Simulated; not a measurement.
# Cr(110) / 3 × (3 V(110), 3 Cr(110)) / Cr(110): do interface resistances add?, part 2 of 2

Aim: resistance against the number of bilayers, first Cr(110) / 3 × (3 V(110), 3 Cr(110)) / Cr(110).

unnamed code; plane-wave DFT, PBE, PAW files; ballistic transport by layer matching (Landauer), zero bias; PAW set soft_1 (the session's first sound run).

So far. Step 2 (With 3 films): The lead's potential steps by 2.5 meV from period to period, small in itself. The program estimates the junction's conductance to 11 % from the k-mesh, 0.8 % from the leads' distance from neutral and 145 % from their steps; more lead layers would test the latter.

## Step 3: With 4 films, bilayers 4

The stack now holds 4 films; the k-mesh follows the cell, and the energies span -0.27 to 0.27 eV.

System of this step: Cr(110) / 4 × (3 V(110), 3 Cr(110)) / Cr(110). The cell holds 30 atoms: 18 Cr and 12 V. Its edges and angles: a = 2.498 Å, b = 2.498 Å, c = 64.975 Å, α = 90.0°, β = 90.0°, γ = 109.5°. It derives from Cr and V. Regions: lead, 9 atoms (9 Cr); films, 21 atoms (12 V and 9 Cr). The structure is stacked along c, and the current runs across the ab planes.

Input file input.yaml:

```yaml
crystal:
  lattice:
    - [1.44195, -2.0392252463, 0.0]
    - [1.44195, 2.0392252463, 0.0]
    - [0.0, 0.0, 64.9751962926]
  atoms:
    - { symbol: Cr, position: [0.0, 0.0, 0.0156923362] }
    - { symbol: Cr, position: [0.5, 0.5, 0.0470770085] }
    - { symbol: Cr, position: [0.0, 0.0, 0.0784616809] }
    - { symbol: Cr, position: [0.5, 0.5, 0.1098463532] }
    - { symbol: V, position: [0.0, 0.0, 0.1436668518] }
    - { symbol: V, position: [0.5, 0.5, 0.1799231766] }
    - { symbol: V, position: [0.0, 0.0, 0.2161795014] }
    - { symbol: Cr, position: [0.5, 0.5, 0.25] }
    - { symbol: Cr, position: [0.0, 0.0, 0.2813846723] }
    - { symbol: Cr, position: [0.5, 0.5, 0.3127693447] }
    - { symbol: V, position: [0.0, 0.0, 0.3465898433] }
    - { symbol: V, position: [0.5, 0.5, 0.3828461681] }
    - { symbol: V, position: [0.0, 0.0, 0.4191024929] }
    - { symbol: Cr, position: [0.5, 0.5, 0.4529229915] }
    - { symbol: Cr, position: [0.0, 0.0, 0.4843076638] }
    - { symbol: Cr, position: [0.5, 0.5, 0.5156923362] }
    - { symbol: V, position: [0.0, 0.0, 0.5495128348] }
    - { symbol: V, position: [0.5, 0.5, 0.5857691596] }
    - { symbol: V, position: [0.0, 0.0, 0.6220254844] }
    - { symbol: Cr, position: [0.5, 0.5, 0.655845983] }
    - { symbol: Cr, position: [0.0, 0.0, 0.6872306553] }
    - { symbol: Cr, position: [0.5, 0.5, 0.7186153277] }
    - { symbol: V, position: [0.0, 0.0, 0.7524358262] }
    - { symbol: V, position: [0.5, 0.5, 0.788692151] }
    - { symbol: V, position: [0.0, 0.0, 0.8249484759] }
    - { symbol: Cr, position: [0.5, 0.5, 0.8587689744] }
    - { symbol: Cr, position: [0.0, 0.0, 0.8901536468] }
    - { symbol: Cr, position: [0.5, 0.5, 0.9215383191] }
    - { symbol: Cr, position: [0.0, 0.0, 0.9529229915] }
    - { symbol: Cr, position: [0.5, 0.5, 0.9843076638] }
kpoints:
  mp_grid: { grid: [16, 16, 1] }
hamiltonian:
  xc: pbe
  pseudopotentials: { kind: paw, paw: { folder: soft_1 } }
scf:
  occupations: { method: fermi_dirac, width: 0.1 }
output:
  transmission:
    leads: [[0, 1]]
    kmesh: [30, 30]
    e_range: [-0.27, 0.27]
    de: 0.036
  write_potential: true
  write_density: true
  volumetric_format: npy
```

Started as:

```sh
dft run input.yaml --threads 4 --pin off --max-ram 8192MiB --backend cpu --events-out ev --progress --plain --runs-dir out
```

Numbers of over 12 decimals in the logs are rounded to 6 here.

What it wrote:

```text
[...]
Crystal: 30 atoms, lattice volume = 382.114 Å³
Basis set: ecut = 420 eV, 7415 PW (Γ)
Bands: 245, of which v1, the nominal top of the filled ones, is band 204 counted from 1 (203 counted from 0)
Symmetry: 8 space group operations
[...]
k-points: 73 of 256
[...]
--- Transmission ---
  basis      : 51 plane waves across, 81 finite elements along
  points     : 241, standing for a mesh of 30 x 30
[...]
filled         : 20.7 meV under the level at which it is neutral
    channels       : 8.600000e-1 a spin
[...]
slowest decay  : 0.0283 /Å at (-0.2667, 0.1333)
  junction   : crystal 0 to crystal 0, -0.70 to 62.24 Å
    transmission   : 2.636188e-1 a spin
[...]
resistance     : 1.7258e-3 Ω µm² beyond half of each lead's own
[key lines of the parts left out:]
SCF converged after 12 iterations
Free energy (F): -95748.506909 eV
Fermi energy:    17.435867 eV
```

Run time: 7.3 min. Hardware: 4 threads of Arm Neoverse V2, shared host; peak memory 5.5 GiB; 28 min of CPU time.

This step gave:

```yaml
free_energy: -95748.5069 eV
energy_at_zero_smearing: -95748.0323 eV
fermi_energy: 17.44 eV
conductance_of_the_junction: 3.82e14 S/m²
junction_conductance_per_cell: 0.2896 G₀
estimated_errors_of_the_junction_s_conductance: 0.2, 1.1, 11.8, 4.8, 1.2 % (energy step, band edges, k-mesh, leads' steps, distance from neutral)
area_resistance_that_the_stack_adds_contact_term_taken_off_spin_by_spin: 1.726 fΩ m²
```

Per spin. Transmission, zone mean against energy, zero at the Fermi level:

| energy (eV) | transmission, zone mean |
| --- | --- |
| -0.270 | 0.305 |
| -0.234 | 0.327 |
| -0.198 | 0.311 |
| -0.162 | 0.321 |
| -0.126 | 0.313 |
| -0.090 | 0.311 |
| -0.054 | 0.328 |
| -0.018 | 0.287 |
| 0.018 | 0.264 |
| 0.054 | 0.286 |
| 0.090 | 0.299 |
| 0.126 | 0.291 |
| 0.162 | 0.306 |
| 0.198 | 0.301 |
| 0.234 | 0.292 |
| 0.270 | 0.300 |

The conductance of the junction is 3.8e14 S/m², 4.4 % under the 4.0e14 S/m² of the last finished run, within the error estimates, leads' steps apart, of 11 and 12 %.

## Step 4: With 5 films, bilayers 5

The stack now holds 5 films; the k-mesh follows the cell, and the energies span -0.27 to 0.27 eV.

System of this step: Cr(110) / 5 × (3 V(110), 3 Cr(110)) / Cr(110). The cell holds 36 atoms: 21 Cr and 15 V. Cell: a = 2.498 Å, b = 2.498 Å, c = 78.160 Å, α = 90.0°, β = 90.0°, γ = 109.5°. It derives from Cr and V. Regions: lead, 9 atoms (9 Cr); films, 27 atoms (15 V and 12 Cr). The structure is stacked along c, and the current runs across the ab planes.

Input file input.yaml:

```yaml
crystal:
  lattice:
    - [1.44195, -2.0392252463, 0.0]
    - [1.44195, 2.0392252463, 0.0]
    - [0.0, 0.0, 78.1601574963]
  atoms:
    - { symbol: Cr, position: [0.0, 0.0, 0.013045171] }
    - { symbol: Cr, position: [0.5, 0.5, 0.0391355131] }
    - { symbol: Cr, position: [0.0, 0.0, 0.0652258552] }
    - { symbol: Cr, position: [0.5, 0.5, 0.0913161973] }
    - { symbol: V, position: [0.0, 0.0, 0.1194314622] }
    - { symbol: V, position: [0.5, 0.5, 0.14957165] }
    - { symbol: V, position: [0.0, 0.0, 0.1797118377] }
    - { symbol: Cr, position: [0.5, 0.5, 0.2078271026] }
    - { symbol: Cr, position: [0.0, 0.0, 0.2339174447] }
    - { symbol: Cr, position: [0.5, 0.5, 0.2600077868] }
    - { symbol: V, position: [0.0, 0.0, 0.2881230517] }
    - { symbol: V, position: [0.5, 0.5, 0.3182632395] }
    - { symbol: V, position: [0.0, 0.0, 0.3484034272] }
    - { symbol: Cr, position: [0.5, 0.5, 0.3765186921] }
    - { symbol: Cr, position: [0.0, 0.0, 0.4026090342] }
    - { symbol: Cr, position: [0.5, 0.5, 0.4286993763] }
    - { symbol: V, position: [0.0, 0.0, 0.4568146412] }
    - { symbol: V, position: [0.5, 0.5, 0.486954829] }
    - { symbol: V, position: [0.0, 0.0, 0.5170950167] }
    - { symbol: Cr, position: [0.5, 0.5, 0.5452102816] }
    - { symbol: Cr, position: [0.0, 0.0, 0.5713006237] }
    - { symbol: Cr, position: [0.5, 0.5, 0.5973909658] }
    - { symbol: V, position: [0.0, 0.0, 0.6255062307] }
    - { symbol: V, position: [0.5, 0.5, 0.6556464185] }
    - { symbol: V, position: [0.0, 0.0, 0.6857866062] }
    - { symbol: Cr, position: [0.5, 0.5, 0.7139018711] }
    - { symbol: Cr, position: [0.0, 0.0, 0.7399922132] }
    - { symbol: Cr, position: [0.5, 0.5, 0.7660825553] }
    - { symbol: V, position: [0.0, 0.0, 0.7941978202] }
    - { symbol: V, position: [0.5, 0.5, 0.824338008] }
    - { symbol: V, position: [0.0, 0.0, 0.8544781957] }
    - { symbol: Cr, position: [0.5, 0.5, 0.8825934606] }
    - { symbol: Cr, position: [0.0, 0.0, 0.9086838027] }
    - { symbol: Cr, position: [0.5, 0.5, 0.9347741448] }
    - { symbol: Cr, position: [0.0, 0.0, 0.9608644869] }
    - { symbol: Cr, position: [0.5, 0.5, 0.986954829] }
kpoints:
  mp_grid: { grid: [16, 16, 1] }
hamiltonian:
  xc: pbe
  pseudopotentials: { kind: paw, paw: { folder: soft_1 } }
scf:
  occupations: { method: fermi_dirac, width: 0.1 }
output:
  transmission:
    leads: [[0, 1]]
    kmesh: [30, 30]
    e_range: [-0.27, 0.27]
    de: 0.036
  write_potential: true
  write_density: true
  volumetric_format: npy
```

What it wrote:

```text
[...]
Crystal: 36 atoms, lattice volume = 459.654 Å³
Basis set: ecut = 420 eV, 8911 PW (Γ)
Bands: 294, of which v1, the nominal top of the filled ones, is band 245 counted from 1 (244 counted from 0)
Symmetry: 8 space group operations
[...]
k-points: 73 of 256
[...]
--- Transmission ---
  basis      : 51 plane waves across, 97 finite elements along
  points     : 241, standing for a mesh of 30 x 30
[...]
filled         : 20.7 meV under the level at which it is neutral
    channels       : 8.600000e-1 a spin
[...]
slowest decay  : 0.0277 /Å at (-0.2667, 0.1333)
  junction   : crystal 0 to crystal 0, -0.70 to 75.42 Å
    transmission   : 2.674070e-1 a spin
[...]
resistance     : 1.7643e-3 Ω µm² beyond half of each lead's own
[key lines of the parts left out:]
SCF converged after 13 iterations
Free energy (F): -114619.024430 eV
Fermi energy:    17.390250 eV
```

Run time: 13 min. Hardware: 4 threads; peak memory 6.7 GiB; 49 min of CPU time.

This step gave:

```
free energy                                                                : -114619.0244 eV
energy at zero smearing                                                    : -114618.4485 eV
Fermi energy                                                               : 17.39 eV
conductance of the junction                                                : 3.76e14 S/m²
junction conductance per cell                                              : 0.2854 G₀
estimated errors of the junction's conductance                             : 0.1, 1.7, 12.2, 4.7, 1.2 % (energy step, band edges, k-mesh, leads' steps, distance from neutral)
area resistance that the stack adds (contact term taken off, spin by spin) : 1.764 fΩ m²
```

Per spin. The transmission, zone mean by energy, zero at the Fermi level:

| energy (eV) | transmission, zone mean |
| --- | --- |
| -0.270 | 0.324 |
| -0.234 | 0.320 |
| -0.198 | 0.313 |
| -0.162 | 0.315 |
| -0.126 | 0.300 |
| -0.090 | 0.325 |
| -0.054 | 0.309 |
| -0.018 | 0.289 |
| 0.018 | 0.267 |
| 0.054 | 0.272 |
| 0.090 | 0.292 |
| 0.126 | 0.297 |
| 0.162 | 0.292 |
| 0.198 | 0.286 |
| 0.234 | 0.292 |
| 0.270 | 0.299 |

The conductance of the junction is 3.8e14 S/m², 1.4 % under the 3.8e14 S/m² of the last finished run, within the error estimates, leads' steps apart, of 12 and 12 %.

## Step 5: All levels side by side

Times are for 4 threads of Arm Neoverse V2, shared host. The runs compared:

| no. | bilayers | area resistance that the stack adds (contact term taken off, spin by spin) (fΩ m²) | conductance of the junction (S/m²) | time | memory (GiB) |
| --- | --- | --- | --- | --- | --- |
| 1 | 3 | 1.610 | 3.99e14 | 9 min | 3.5 |
| 2 | 4 | 1.726 | 3.82e14 | 7.3 min | 5.5 |
| 3 | 5 | 1.764 | 3.76e14 | 13 min | 6.7 |

## Step 6: With 4 films

A repeat with a changed input, to see how far the result depends on it.

This step: plane-wave DFT, PBE, PAW files; ballistic transport by layer matching (Landauer), zero bias; changed: basis.ecutrho_ratio = 12, scf.eigensolver.kind = "davidson"; PAW set soft_1.

System of this step: Cr(110) / 4 × (3 V(110), 3 Cr(110)) / Cr(110). The cell holds 30 atoms: 18 Cr and 12 V. Its edges and angles: a = 2.498 Å, b = 2.498 Å, c = 64.975 Å, α = 90.0°, β = 90.0°, γ = 109.5°. It derives from Cr and V. Regions: lead, 9 atoms (9 Cr); films, 21 atoms (12 V and 9 Cr). The structure is stacked along c, and the current runs across the ab planes.

Input file input.yaml:

```yaml
crystal:
  lattice:
    - [1.44195, -2.0392252463, 0.0]
    - [1.44195, 2.0392252463, 0.0]
    - [0.0, 0.0, 64.9751962926]
  atoms:
    - { symbol: Cr, position: [0.0, 0.0, 0.0156923362] }
    - { symbol: Cr, position: [0.5, 0.5, 0.0470770085] }
    - { symbol: Cr, position: [0.0, 0.0, 0.0784616809] }
    - { symbol: Cr, position: [0.5, 0.5, 0.1098463532] }
    - { symbol: V, position: [0.0, 0.0, 0.1436668518] }
    - { symbol: V, position: [0.5, 0.5, 0.1799231766] }
    - { symbol: V, position: [0.0, 0.0, 0.2161795014] }
    - { symbol: Cr, position: [0.5, 0.5, 0.25] }
    - { symbol: Cr, position: [0.0, 0.0, 0.2813846723] }
    - { symbol: Cr, position: [0.5, 0.5, 0.3127693447] }
    - { symbol: V, position: [0.0, 0.0, 0.3465898433] }
    - { symbol: V, position: [0.5, 0.5, 0.3828461681] }
    - { symbol: V, position: [0.0, 0.0, 0.4191024929] }
    - { symbol: Cr, position: [0.5, 0.5, 0.4529229915] }
    - { symbol: Cr, position: [0.0, 0.0, 0.4843076638] }
    - { symbol: Cr, position: [0.5, 0.5, 0.5156923362] }
    - { symbol: V, position: [0.0, 0.0, 0.5495128348] }
    - { symbol: V, position: [0.5, 0.5, 0.5857691596] }
    - { symbol: V, position: [0.0, 0.0, 0.6220254844] }
    - { symbol: Cr, position: [0.5, 0.5, 0.655845983] }
    - { symbol: Cr, position: [0.0, 0.0, 0.6872306553] }
    - { symbol: Cr, position: [0.5, 0.5, 0.7186153277] }
    - { symbol: V, position: [0.0, 0.0, 0.7524358262] }
    - { symbol: V, position: [0.5, 0.5, 0.788692151] }
    - { symbol: V, position: [0.0, 0.0, 0.8249484759] }
    - { symbol: Cr, position: [0.5, 0.5, 0.8587689744] }
    - { symbol: Cr, position: [0.0, 0.0, 0.8901536468] }
    - { symbol: Cr, position: [0.5, 0.5, 0.9215383191] }
    - { symbol: Cr, position: [0.0, 0.0, 0.9529229915] }
    - { symbol: Cr, position: [0.5, 0.5, 0.9843076638] }
kpoints:
  mp_grid: { grid: [16, 16, 1] }
hamiltonian:
  xc: pbe
  pseudopotentials: { kind: paw, paw: { folder: soft_1 } }
scf:
  occupations: { method: fermi_dirac, width: 0.1 }
  eigensolver: { kind: davidson }
output:
  transmission:
    leads: [[0, 1]]
    kmesh: [30, 30]
    e_range: [-0.27, 0.27]
    de: 0.036
  write_potential: true
  write_density: true
  volumetric_format: npy
basis:
  ecutrho_ratio: 12
```

What it wrote:

```text
[...]
Crystal: 30 atoms, lattice volume = 382.114 Å³
Basis set: ecut = 420 eV, 7415 PW (Γ)
Bands: 245, of which v1, the nominal top of the filled ones, is band 204 counted from 1 (203 counted from 0)
Symmetry: 8 space group operations
[...]
k-points: 73 of 256
[...]
SCF iter   1: F=—  HF=-95823.483557 eV  |F-HF|=—  |Δ(HF+E_count)|=         —  Δρ=3.53e-1  dr2=6.89e3  ethr=1.00e-1  ⟨swp⟩=3.8  Hψ=49815  notcnv=0
[...]
SCF iter   4: F=—  HF=-95748.765748 eV  |F-HF|=—  |Δ(HF+E_count)|=   5.49e-1  Δρ=1.80e-2  dr2=9.01e0  ethr=4.07e-3  ⟨swp⟩=11.9  Hψ=86767  notcnv=1  defer=81
eigensolver tolerance schedule: the retry pair's looser diagonalisation over-reported the residual by 0.84 of it (diagonalisation noise at 0.96 of the residual, at the tolerance the schedule requests for it); recorded, not acted on — ethr = c·dr2/N_el stays at c = 1.0e-1
SCF iter   5: F=—  HF=-95748.502348 eV  |F-HF|=—  |Δ(HF+E_count)|=   2.63e-1  Δρ=6.51e-3  dr2=8.92e0  ethr=2.21e-3  ⟨swp⟩=4.0  Hψ=36350  notcnv=0
[...]
SCF iter  16: F=-95748.506456 eV  HF=-95748.506456 eV  |F-HF|=6.79e-8  |Δ(HF+E_count)|=   9.43e-9  Δρ=2.05e-6  dr2=6.91e-8  ethr=2.49e-11  ⟨swp⟩=6.3  Hψ=42883  notcnv=0  defer=2
the search or the solves at the SCF's close seem to have found levels that the self-consistency loop had missed (the run counts 1). By its estimate they hold 6.18e-10 electrons. The energies and the density leave them out; if the run goes on with those levels, later outputs use occupations computed again with them
SCF 1 converged in 16 iterations: F = -95748.506456 eV  dr2 = 6.91e-8
[...]
transmission: 1955 of 19521 steps passed
transmission: 3907 of 19521 steps passed
[...]
transmission: 19521 of 19521 steps passed
SCF converged after 16 iterations
Free energy (F): -95748.506456 eV
[...]
Internal energy: -95747.557281 eV  (E = F + TS)
E sigma→0 (E₀):  -95748.031868 eV
Entropy (-TS):   -0.949174 eV (-31.639 meV/atom)
Fermi energy:    17.435868 eV
[...]
--- Band table (eV; the first three rows and the last of 73) ---
  k-point 0: bands = [... 200 lower, 17.0221, 17.1108, 17.1582, 17.1598, 17.1613, 17.1781, 17.1802, 17.1841, ... 37 higher]
  k-point 1: bands = [... 200 lower, 17.0234, 17.0564, 17.0622, 17.1786, 17.1881, 17.2011, 17.2266, 17.2460, ... 37 higher]
  k-point 2: bands = [... 200 lower, 17.0372, 17.0393, 17.0734, 17.0829, 17.0956, 17.1066, 17.1262, 17.1767, ... 37 higher]
  k-point 72: bands = [... 200 lower, 18.2156, 18.3032, 18.3214, 18.3344, 18.3470, 18.3502, 18.4278, 18.4594, ... 37 higher]
--- Transmission ---
  basis      : 51 plane waves across, 81 finite elements along
  points     : 241, standing for a mesh of 30 x 30
[...]
filled         : 20.7 meV under the level at which it is neutral
    channels       : 8.600000e-1 a spin
[...]
slowest decay  : 0.0283 /Å at (-0.2667, 0.1333)
  junction   : crystal 0 to crystal 0, -0.70 to 62.24 Å
    transmission   : 2.636187e-1 a spin
[...]
resistance     : 1.7258e-3 Ω µm² beyond half of each lead's own
```

The job ended after 9.3 min (4 threads; peak memory 5.4 GiB).

This step gave:

```yaml
free_energy: -95748.5065 eV
energy_at_zero_smearing: -95748.0319 eV
fermi_energy: 17.44 eV
conductance_of_the_junction: 3.82e14 S/m²
junction_conductance_per_cell: 0.2896 G₀
estimated_errors_of_the_junction_s_conductance: 0.2, 1.1, 11.8, 4.8, 1.2 % (energy step, band edges, k-mesh, leads' steps, distance from neutral)
area_resistance_that_the_stack_adds_contact_term_taken_off_spin_by_spin: 1.726 fΩ m²
```

Per spin. Transmission, zone mean against energy, zero at the Fermi level:

(Unchanged from step 3.)

The conductance of the junction is unchanged within 0.05 %.

## Step 7: Results

```yaml
area_resistance_3_films: 1.61 fΩ m²
area_resistance_4_films: 1.73 fΩ m²
area_resistance_5_films: 1.76 fΩ m²
```

In words: The stack adds 1.6 fΩ m² with 3 films and 1.8 fΩ m² with 5. From 4 films on no step exceeds the two runs' error estimates together, so further interfaces add little that these runs resolve. Atoms sit on ideal sites and aren't relaxed. The runs have no spin polarisation, although Cr can order magnetically, which would change the channels. The program's error estimate for the conductance, leads' steps apart, is near 12 %. The program's estimate of the error from the leads' steps alone runs to 145 %, although the steps are small; only longer leads would test it. V(110) is compressed by 4.7 % in plane to fit Cr(110), at its own atomic volume.

[Logs are printed without paths, hosts, clocks, repeated set-up lines and the standing remarks that a program may print on its own settings, such as how far it seeks lower states.]

[Hosts, paths, dates, database ids (printed as entryN), source tags and the programs' standing remarks are cut or masked in the printed files.]
